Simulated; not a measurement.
# From contact to tunnelling in a linear Sn chain, part 2 of 4

Aim: how does the conductance of a linear Sn chain fall as one bond is opened?

DFT PBEsol, plane waves, PAW; relaxation of a chain's period (the session's first sound run).

So far. Step 2 (Relaxation of atoms and period): The cell's length comes to 2.695 Å with no moment.

**3. The wire at its relaxed period**

This step: DFT PBEsol, plane waves, PAW; channels and complex bands of a perfect chain.

At the relaxed period the Bloch states of the perfect chain are found at each energy: those that move forward count the open channels, and those that decay describe how a disturbance dies away inside the wire itself. An energy step of 0.035 eV is under the 0.039 eV that the program asks for its thermal average at 300 K.

input.yaml reads:

```yaml
crystal:
  lattice:
    - [7.5, 0.0, 0.0]
    - [0.0, 7.5, 0.0]
    - [0.0, 0.0, 2.6954941938]
  atoms:
    - { symbol: Sn, position: [0.5, 0.5, 0.0] }
kpoints:
  mp_grid: { grid: [1, 1, 30] }
scf:
  occupations: { method: fermi_dirac, width: 0.05 }
hamiltonian:
  xc: pbesol
output:
  transmission:
    e_range: [-2, 2]
    de: 0.035
    kmesh: [1, 1]
    reduced_basis: true
    leads: [[0, 0]]
```

Launch:

```bash
$ dft run input.yaml --threads 4 --pin off --max-ram 8192MiB --backend cpu --events-out ev --progress --plain --runs-dir out
```

Numbers of over 12 decimals in the logs are rounded to 6 here.

Log:

```text
[...]
Crystal: 1 atoms, lattice volume = 151.622 Å³
Basis set: ecut = 420 eV, 3017 PW (Γ)
Bands: 11, of which v1, the nominal top of the filled ones, is band 7 counted from 1 (6 counted from 0)
Symmetry: 16 space group operations
[...]
k-points: 16 of 30
[...]
SCF iter   1: F=—  HF=-5948.213816 eV  |F-HF|=—  |Δ(HF+E_count)|=         —  Δρ=1.93e-3  dr2=4.71e-3  ethr=1.77e-3  ⟨swp⟩=6.0  Hψ=1263  notcnv=0
[...]
SCF iter   6: F=-5948.212859 eV  HF=-5948.212859 eV  |F-HF|=2.07e-9  |Δ(HF+E_count)|=   2.00e-7  Δρ=2.66e-6  dr2=1.95e-8  ethr=7.14e-10  ⟨swp⟩=3.1  Hψ=738  notcnv=0
SCF 1 converged in 6 iterations: F = -5948.212859 eV  dr2 = 1.95e-8
[...]
transmission: 4 of 24 steps passed
transmission: 8 of 24 steps passed
[...]
transmission: 24 of 24 steps passed
SCF converged after 6 iterations
Free energy (F): -5948.212859 eV
[...]
Internal energy: -5948.203994 eV  (E = F + TS)
E sigma→0 (E₀):  -5948.208427 eV
Entropy (-TS):   -0.008865 eV (-8.865 meV/atom)
Fermi energy:    -1.765754 eV
[...]
--- Band table (eV; the first three rows and the last of 16) ---
  k-point 0: bands = [... 3 lower, -22.7551, -22.7551, -10.2283, -2.6464, -2.6464, 1.3967, 2.7261, 4.0437]
  k-point 1: bands = [... 3 lower, -22.7592, -22.7592, -10.2055, -2.6198, -2.6198, 1.4189, 2.7486, 4.0656]
  k-point 2: bands = [... 3 lower, -22.7713, -22.7713, -10.1372, -2.5405, -2.5405, 1.4856, 2.8160, 4.1313]
  k-point 15: bands = [... 3 lower, -22.8992, -22.5456, -4.7602, -4.4663, 1.6161, 1.6161, 4.9006, 4.9006]
--- Transmission ---
  basis      : 497 plane waves across, 4 finite elements along
  points     : 1, standing for a mesh of 1 x 1
  filling    : by the input's occupations and mesh, since the crystals that have channels conduct as metals do. If one of these is a semiconductor, that mesh has misplaced its level
  energies   : 115 from -2.000000 to 1.990000 eV about the Fermi level, 0.035000 eV apart; the leads are filled to 0.000000 eV, and channels, transmission and decay are at -0.005000 eV
  crystal 0  : Sn1, at the sites [0, 0], period 2.6955 Å: whole cells are its period
    offset         : up to 0.0000 Å between an atom of the period and one for which it stands
    filled         : 12.3 meV under the level at which it is neutral
    channels       : 3.000000e0 a spin
    conductance    : 4.1323e14 S/m² at 300 K; may be off by some 0.0 % by where its bands' edges are placed, 0.0 % from the distance to neutral
```

Elapsed: 11 s, on 4 threads of Arm Neoverse V1, shared host; peak memory 0.47 GiB; 35 s of CPU time.

Reading the cycles: dr2 is the Hartree energy of the density residual (eV), the measure of convergence; HF is the Harris–Foulkes estimate of the energy, which meets the free energy F at convergence.

This step gave:

```
energy at zero smearing                                  : -5948.2084 eV
channels at the energy nearest the Fermi level, one spin : 3
conductance of the lead as this run defines it           : 3.000 G₀
band gap                                                 : 0 eV
```

Table of open channels of the lead, one spin by energy, zero at the Fermi level:

| energy (eV) | open channels of the lead, one spin |
| --- | --- |
| -2.000 | 1 |
| -1.790 | 1 |
| -1.615 | 1 |
| -1.405 | 1 |
| -1.195 | 1 |
| -0.985 | 1 |
| -0.810 | 3 |
| -0.600 | 3 |
| -0.390 | 3 |
| -0.215 | 3 |
| -0.005 | 3 |
| 0.205 | 3 |
| 0.415 | 3 |
| 0.590 | 3 |
| 0.800 | 3 |
| 1.010 | 3 |
| 1.185 | 3 |
| 1.395 | 3 |
| 1.605 | 3 |
| 1.815 | 3 |

The slowest values at each energy, most degenerate partners merged, listed up to 1.5 1/Å. The Im kz of the slowest decaying states by energy, zero at the Fermi level:

| energy (eV) | decay 1 (Å⁻¹) | decay 2 (Å⁻¹) | decay 3 (Å⁻¹) | decay 4 (Å⁻¹) |
| --- | --- | --- | --- | --- |
| -2.000 | 0.497 | 1.18 | 1.32 | 1.43 |
| -1.790 | 0.449 | 1.16 | 1.30 | 1.41 |
| -1.615 | 0.405 | 1.14 | 1.28 | 1.40 |
| -1.405 | 0.343 | 1.11 | 1.26 | 1.38 |
| -1.195 | 0.266 | 1.09 | 1.24 | 1.36 |
| -0.985 | 0.154 | 1.06 | 1.21 | 1.35 |
| -0.810 | 1.04 | 1.19 | 1.33 | 1.35 |
| -0.600 | 1.01 | 1.17 | 1.31 | 1.33 |
| -0.390 | 0.981 | 1.15 | 1.30 | 1.31 |
| -0.215 | 0.956 | 1.12 | 1.28 | 1.29 |
| -0.005 | 0.926 | 1.10 | 1.26 | 1.27 |
| 0.205 | 0.895 | 1.07 | 1.24 | 1.24 |
| 0.415 | 0.862 | 1.05 | 1.22 | 1.22 |
| 0.590 | 0.834 | 1.02 | 1.20 | 1.20 |
| 0.800 | 0.800 | 0.996 | 1.18 | 1.18 |
| 1.010 | 0.763 | 0.967 | 1.15 | 1.16 |
| 1.185 | 0.732 | 0.943 | 1.13 | 1.14 |
| 1.395 | 0.692 | 0.912 | 1.10 | 1.12 |
| 1.605 | 0.649 | 0.881 | 1.08 | 1.10 |
| 1.815 | 0.604 | 0.848 | 1.05 | 1.08 |

By hand: the program gives 4.1323 × 10^14 S/m² over the cell's cross-section of 56.25 Å² = 5.625 × 10^-19 m², so one cell conducts 2.324 × 10^-4 S. Divided by G0 = 2e²/h = 7.748 × 10^-5 S this is 3.00 G0, a resistance of 4.30 kΩ.

At the computed energy nearest the Fermi level there are 3 channels a spin, and the thermal average gives 3.00 G₀.

**4. The open system, stretch of the bond -0.2 Å**

This step: DFT PBEsol, plane waves, PAW; transmission of a junction in a chain.

System of this step: linear Sn chain. The cell holds 12 atoms: 12 Sn. Cell: a = 7.500 Å, b = 7.500 Å, c = 32.146 Å, α = 90.0°, β = 90.0°, γ = 90.0°. Vacuum lies along a and b. The structure's axis is c.

The cell is now read as a scatterer between two semi-infinite leads, named by two sites one period apart. The scattering states in its self-consistent potential are matched to the leads' states at each energy. One point across is taken, as for a wire in vacuum.

input.yaml reads:

```yaml
crystal:
  lattice:
    - [7.5, 0.0, 0.0]
    - [0.0, 7.5, 0.0]
    - [0.0, 0.0, 32.1459303262]
  atoms:
    - { symbol: Sn, position: [0.5, 0.5, 0.0] }
    - { symbol: Sn, position: [0.5, 0.5, 0.083851802] }
    - { symbol: Sn, position: [0.5, 0.5, 0.167703605] }
    - { symbol: Sn, position: [0.5, 0.5, 0.251555407] }
    - { symbol: Sn, position: [0.5, 0.5, 0.335407209] }
    - { symbol: Sn, position: [0.5, 0.5, 0.419259011] }
    - { symbol: Sn, position: [0.5, 0.5, 0.496889186] }
    - { symbol: Sn, position: [0.5, 0.5, 0.580740989] }
    - { symbol: Sn, position: [0.5, 0.5, 0.664592791] }
    - { symbol: Sn, position: [0.5, 0.5, 0.748444593] }
    - { symbol: Sn, position: [0.5, 0.5, 0.832296395] }
    - { symbol: Sn, position: [0.5, 0.5, 0.916148198] }
kpoints:
  mp_grid: { grid: [1, 1, 4] }
scf:
  occupations: { method: fermi_dirac, width: 0.05 }
hamiltonian:
  xc: pbesol
output:
  transmission:
    e_range: [-2, 2]
    de: 0.035
    kmesh: [1, 1]
    reduced_basis: true
    leads: [[11, 0]]
  dos: { projected: true, e_range: [-4, 3] }
  write_potential: true
  write_density: true
  volumetric_format: npy
```

Log:

```text
[...]
Crystal: 12 atoms, lattice volume = 1808.209 Å³
Basis set: ecut = 420 eV, 35451 PW (Γ)
Bands: 101, of which v1, the nominal top of the filled ones, is band 84 counted from 1 (83 counted from 0)
Symmetry: 16 space group operations
[...]
k-points: 3 of 4
[...]
SCF iter   1: F=—  HF=-71378.387415 eV  |F-HF|=—  |Δ(HF+E_count)|=         —  Δρ=2.27e-3  dr2=1.09e-1  ethr=1.77e-3  ⟨swp⟩=6.0  Hψ=1097  notcnv=0
[...]
SCF iter   8: F=-71378.368259 eV  HF=-71378.368259 eV  |F-HF|=4.15e-8  |Δ(HF+E_count)|=   2.21e-8  Δρ=1.21e-6  dr2=5.48e-8  ethr=5.95e-11  ⟨swp⟩=10.0  Hψ=871  notcnv=0
SCF 1 converged in 8 iterations: F = -71378.368259 eV  dr2 = 5.48e-8
[...]
transmission: 41 of 246 steps passed
transmission: 82 of 246 steps passed
[...]
transmission: 246 of 246 steps passed
WARN: The output density's exchange-correlation potential varies sharply where the density is thin. Do not read a vacuum level from v_tot or v_xc, or from such a field of the output density. On a cell that repeats whose density bears no net charge and no dipole along the vacuum's axis use v_es (v_loc + v_h of the components); under efield.dipole_correction with no amplitude use v_es + v_field, which holds any externa [...]
SCF converged after 8 iterations
Free energy (F): -71378.368259 eV
[...]
Internal energy: -71378.255667 eV  (E = F + TS)
E sigma→0 (E₀):  -71378.311963 eV
Entropy (-TS):   -0.112592 eV (-9.383 meV/atom)
Fermi energy:    -1.773949 eV
[...]
--- Band table (eV) ---
  k-point 0: bands = [... 80 lower, -2.3789, -2.0312, -2.0312, -1.9929, -1.9929, -1.2474, -1.2474, -1.1873, ... 13 higher]
  k-point 1: bands = [... 80 lower, -2.1647, -2.1647, -1.8401, -1.8401, -1.8353, -1.4428, -1.4428, -0.9768, ... 13 higher]
  k-point 2: bands = [... 80 lower, -2.2771, -2.2771, -1.6693, -1.6693, -1.6309, -1.6309, -1.2744, -1.1721, ... 13 higher]
--- Transmission ---
  basis      : 497 plane waves across, 41 finite elements along
  points     : 1, standing for a mesh of 1 x 1
[...]
crystal 0  : Sn1, at the sites [11, 0], period 2.6955 Å, over 32.35 Å; its Hamiltonian steps by up to 5.4 meV
[...]
filled         : 12.7 meV under the level at which it is neutral
    channels       : 3.000000e0 a spin
[...]
junction   : crystal 0 to crystal 0, -0.65 to 28.80 Å
    transmission   : 2.938228e0 a spin
    error estimate : 5.955873e-4 a spin from the reduction of the transverse basis, at the most 2.648760e-3 at -0.705000 eV
    conductance    : 4.0467e14 S/m² at 300 K (4.0466e14 on every other energy)
    error estimate : 0.0 % from the energy spacing and 0.0 % from band edges of the leads and from resonances (wavevectors taken as independent; lower de), 0.0 % from the reduction of the transverse basis, 0.0 % from the steps of its leads' Hamiltonians or their offsets (lay more layers), 0.0 % from the distance to neutral
    resistance     : 5.1266e-5 Ω µm² beyond half of each lead's own
```

Run time: 46 s. Hardware: 4 threads; peak memory 2.9 GiB.

Numbers from this step:

| Property | Result |
| --- | --- |
| energy at zero smearing | -71378.3120 eV |
| transmission at the energy nearest the Fermi level, one spin | 2.938 |
| step of the lead's Hamiltonian | 5.4 meV |
| conductance of the junction | 2.938 G₀ |

Table of transmission, one spin by energy, zero at the Fermi level:

| energy (eV) | transmission, one spin |
| --- | --- |
| -2.000 | 0.981 |
| -1.895 | 0.981 |
| -1.790 | 0.981 |
| -1.685 | 0.981 |
| -1.615 | 0.981 |
| -1.510 | 0.981 |
| -1.405 | 0.981 |
| -1.300 | 0.981 |
| -1.195 | 0.981 |
| -1.090 | 0.982 |
| -0.985 | 0.982 |
| -0.915 | 0.982 |
| -0.810 | 2.31 |
| -0.705 | 2.68 |
| -0.600 | 2.79 |
| -0.495 | 2.85 |
| -0.390 | 2.88 |
| -0.285 | 2.91 |
| -0.215 | 2.92 |
| -0.110 | 2.93 |
| -0.005 | 2.94 |
| 0.100 | 2.94 |
| 0.205 | 2.93 |
| 0.310 | 2.93 |
| 0.415 | 2.92 |
| 0.485 | 2.91 |
| 0.590 | 2.90 |
| 0.695 | 2.89 |
| 0.800 | 2.89 |
| 0.905 | 2.88 |
| 1.010 | 2.88 |
| 1.115 | 2.88 |
| 1.185 | 2.88 |
| 1.290 | 2.88 |
| 1.395 | 2.88 |
| 1.500 | 2.88 |
| 1.605 | 2.89 |
| 1.710 | 2.89 |
| 1.815 | 2.89 |
| 1.885 | 2.89 |

Table of open channels of the lead, one spin by energy, zero at the Fermi level:

| energy (eV) | open channels of the lead, one spin |
| --- | --- |
| -2.00 | 1 |
| -1.90 | 1 |
| -1.79 | 1 |
| -1.69 | 1 |
| -1.58 | 1 |
| -1.48 | 1 |
| -1.37 | 1 |
| -1.23 | 1 |
| -1.12 | 1 |
| -1.02 | 1 |
| -0.92 | 1 |
| -0.81 | 3 |
| -0.70 | 3 |
| -0.60 | 3 |
| -0.49 | 3 |
| -0.39 | 3 |
| -0.28 | 3 |
| -0.18 | 3 |
| -0.07 | 3 |
| -0.01 | 3 |
| 0.07 | 3 |
| 0.17 | 3 |
| 0.28 | 3 |
| 0.38 | 3 |
| 0.48 | 3 |
| 0.59 | 3 |
| 0.69 | 3 |
| 0.80 | 3 |
| 0.91 | 3 |
| 1.01 | 3 |
| 1.11 | 3 |
| 1.22 | 3 |
| 1.36 | 3 |
| 1.47 | 3 |
| 1.57 | 3 |
| 1.68 | 3 |
| 1.78 | 3 |
| 1.89 | 3 |
| 1.99 | 3 |

Projected DOS an atom over height of the atomic layer and energy from the Fermi level. Layers: Sn Sn Sn Sn Sn Sn Sn Sn Sn Sn Sn Sn (hydrogen named only where alone); broadened by a Gaussian of 0.15 eV, since few k-points sample the long cell.

Ten even steps from '0' (0.12 states/eV) to '9' (2.43 states/eV), each cell a mean:
```
323322332322
322322322322
231311313222
332322323333
332322323333
333422433333
535433453544
456433465455
887666678877
766799766777
111233211111
000000000000
000000000000
000000000000
000000000000
000000000000
000000000000
000000000000
000000000000
000000000000
000000000000
000000000000
```
Columns: height of the atomic layer (Å) from 2.70 to 32.1; rows upwards: energy from the Fermi level (eV) from -3.98 to 1.47.

By hand: the program gives 4.0467 × 10^14 S/m² over the cell's cross-section of 56.25 Å² = 5.625 × 10^-19 m², so one cell conducts 2.276 × 10^-4 S. Divided by G0 = 2e²/h = 7.748 × 10^-5 S this is 2.94 G0, a resistance of 4.39 kΩ.

The conductance is 2.94 G₀, with 3 channels a spin open in the lead. The lead's Hamiltonian steps by 5.4 meV, which the program lets pass, though it counts in the error estimate.

**5. Transmission between the leads, stretch of the bond 0.3 Å**

The bond is now opened by 0.3 Å, the other bonds kept.

The cell differs from the one that the last finished run ended in (c 32.146 → 32.646 Å).

input.yaml, the sections that differ from step 4:

```yaml
crystal:
  lattice:
    - [7.5, 0.0, 0.0]
    - [0.0, 7.5, 0.0]
    - [0.0, 0.0, 32.6459303262]
  atoms:
    - { symbol: Sn, position: [0.5, 0.5, 0.0] }
    - { symbol: Sn, position: [0.5, 0.5, 0.082567541] }
    - { symbol: Sn, position: [0.5, 0.5, 0.165135082] }
    - { symbol: Sn, position: [0.5, 0.5, 0.247702623] }
    - { symbol: Sn, position: [0.5, 0.5, 0.330270164] }
    - { symbol: Sn, position: [0.5, 0.5, 0.412837705] }
    - { symbol: Sn, position: [0.5, 0.5, 0.504594753] }
    - { symbol: Sn, position: [0.5, 0.5, 0.587162295] }
    - { symbol: Sn, position: [0.5, 0.5, 0.669729836] }
    - { symbol: Sn, position: [0.5, 0.5, 0.752297377] }
    - { symbol: Sn, position: [0.5, 0.5, 0.834864918] }
    - { symbol: Sn, position: [0.5, 0.5, 0.917432459] }
# kpoints, scf, hamiltonian, output: as in step 4
```

Log:

```text
[...]
Crystal: 12 atoms, lattice volume = 1836.334 Å³
Basis set: ecut = 420 eV, 35885 PW (Γ)
Bands: 101, of which v1, the nominal top of the filled ones, is band 84 counted from 1 (83 counted from 0)
Symmetry: 16 space group operations
[...]
k-points: 3 of 4
[...]
SCF iter   1: F=—  HF=-71378.465228 eV  |F-HF|=—  |Δ(HF+E_count)|=         —  Δρ=2.14e-3  dr2=1.33e-1  ethr=1.77e-3  ⟨swp⟩=6.0  Hψ=1099  notcnv=0  defer=2
[...]
SCF iter   8: F=-71378.447047 eV  HF=-71378.447047 eV  |F-HF|=6.93e-8  |Δ(HF+E_count)|=   3.44e-8  Δρ=1.43e-6  dr2=8.53e-8  ethr=5.95e-11  ⟨swp⟩=11.0  Hψ=924  notcnv=0
SCF 1 converged in 8 iterations: F = -71378.447047 eV  dr2 = 8.53e-8
[...]
transmission: 41 of 246 steps passed
transmission: 82 of 246 steps passed
[...]
transmission: 246 of 246 steps passed
[...]
SCF converged after 8 iterations
Free energy (F): -71378.447047 eV
[...]
Internal energy: -71378.347812 eV  (E = F + TS)
E sigma→0 (E₀):  -71378.397430 eV
Entropy (-TS):   -0.099235 eV (-8.270 meV/atom)
Fermi energy:    -1.794106 eV
[...]
--- Band table (eV) ---
  k-point 0: bands = [... 80 lower, -2.4489, -2.0313, -2.0313, -1.9738, -1.9738, -1.2869, -1.2869, -1.1947, ... 13 higher]
  k-point 1: bands = [... 80 lower, -2.1486, -2.1486, -2.0041, -1.8378, -1.8378, -1.4579, -1.4579, -1.0101, ... 13 higher]
  k-point 2: bands = [... 80 lower, -2.2462, -2.2462, -1.6865, -1.6865, -1.6253, -1.6253, -1.4928, -1.3344, ... 13 higher]
--- Transmission ---
  basis      : 497 plane waves across, 41 finite elements along
  points     : 1, standing for a mesh of 1 x 1
[...]
filled         : 13.3 meV under the level at which it is neutral
    channels       : 3.000000e0 a spin
[...]
junction   : crystal 0 to crystal 0, -0.65 to 29.30 Å
    transmission   : 2.835040e0 a spin
[...]
conductance    : 3.9036e14 S/m² at 300 K (3.9035e14 on every other energy)
[...]
resistance     : 1.4184e-4 Ω µm² beyond half of each lead's own
```

The job ended after 45 s (4 threads; peak memory 3 GiB).

This step gave:

* energy at zero smearing: -71378.3974 eV
* transmission at the energy nearest the Fermi level, one spin: 2.835
* step of the lead's Hamiltonian: 5.8 meV
* conductance of the junction: 2.834 G₀

The transmission, one spin by energy, zero at the Fermi level:

```
energy (eV)  transmission, one spin
     -2.000                   0.944
     -1.790                   0.945
     -1.615                   0.946
     -1.405                   0.947
     -1.195                   0.949
     -0.985                   0.950
     -0.810                    1.79
     -0.600                    2.49
     -0.390                    2.69
     -0.215                    2.79
     -0.005                    2.84
      0.030                    2.84
      0.205                    2.82
      0.415                    2.78
      0.590                    2.75
      0.800                    2.72
      1.010                    2.72
      1.185                    2.72
      1.395                    2.72
      1.605                    2.73
      1.815                    2.74
```

Projected DOS an atom over height of the atomic layer and energy from the Fermi level. Layers: Sn Sn Sn Sn Sn Sn Sn Sn Sn Sn Sn Sn (hydrogen named only where alone); broadened by a Gaussian of 0.15 eV, since few k-points sample the long cell.

Values in states/eV, 22 rows by 12 columns, each cell a mean:
```
0.48 1.03 0.63 0.66 0.92 0.92 0.66 0.63 1.03 0.48 0.86 0.86
0.59 0.97 0.71 0.70 0.94 0.94 0.70 0.71 0.97 0.59 0.86 0.86
0.86 0.61 0.96 0.53 0.97 0.97 0.53 0.96 0.61 0.86 0.73 0.73
0.94 0.71 1.01 0.63 1.06 1.06 0.63 1.01 0.71 0.94 0.81 0.81
0.99 0.76 1.10 0.71 1.17 1.17 0.71 1.10 0.76 0.99 0.88 0.88
0.86 1.00 0.98 0.80 1.24 1.24 0.80 0.98 1.00 0.86 0.98 0.98
1.08 1.36 0.97 1.18 1.54 1.54 1.18 0.97 1.36 1.08 1.19 1.19
1.53 1.23 1.11 1.68 1.74 1.74 1.68 1.11 1.23 1.53 1.33 1.33
1.89 1.86 2.24 2.34 1.86 1.86 2.34 2.24 1.86 1.89 2.05 2.05
1.83 1.93 1.94 1.55 1.07 1.07 1.55 1.94 1.93 1.83 1.77 1.77
0.49 0.48 0.44 0.34 0.28 0.28 0.34 0.44 0.48 0.49 0.48 0.48
0.18 0.18 0.18 0.18 0.20 0.20 0.18 0.18 0.18 0.18 0.17 0.17
0.14 0.15 0.16 0.16 0.18 0.18 0.16 0.16 0.15 0.14 0.14 0.14
0.12 0.12 0.12 0.12 0.13 0.13 0.12 0.12 0.12 0.12 0.12 0.12
0.19 0.18 0.18 0.17 0.18 0.18 0.17 0.18 0.18 0.19 0.19 0.19
0.22 0.22 0.22 0.21 0.24 0.24 0.21 0.22 0.22 0.22 0.23 0.23
0.15 0.15 0.15 0.14 0.16 0.16 0.14 0.15 0.15 0.15 0.15 0.15
0.05 0.05 0.05 0.05 0.05 0.05 0.05 0.05 0.05 0.05 0.05 0.05
0.16 0.16 0.15 0.15 0.15 0.15 0.15 0.15 0.16 0.16 0.16 0.16
0.25 0.25 0.24 0.23 0.25 0.25 0.23 0.24 0.25 0.25 0.26 0.26
0.20 0.20 0.19 0.18 0.19 0.19 0.18 0.19 0.20 0.20 0.21 0.21
0.12 0.12 0.12 0.12 0.13 0.13 0.12 0.12 0.12 0.12 0.12 0.12
```
Columns: height of the atomic layer (Å) from 2.70 to 32.6 (not evenly spaced); rows upwards: energy from the Fermi level (eV) from -3.98 to 1.47.

The conductance is 2.83 G₀, with 3 channels a spin open in the lead. The conductance is 0.96 times that of the last run that gave one. The lead's Hamiltonian steps by 5.8 meV, which the program lets pass, though it counts in the error estimate.

[end of part 2 of 4]

[Logs are printed without paths, hosts, clocks, repeated set-up lines and the standing remarks that a program may print on its own settings, such as how far it seeks lower states.]

[Hosts, paths, dates, database ids (printed as entryN), source tags and the programs' standing remarks are cut or masked in the printed files.]
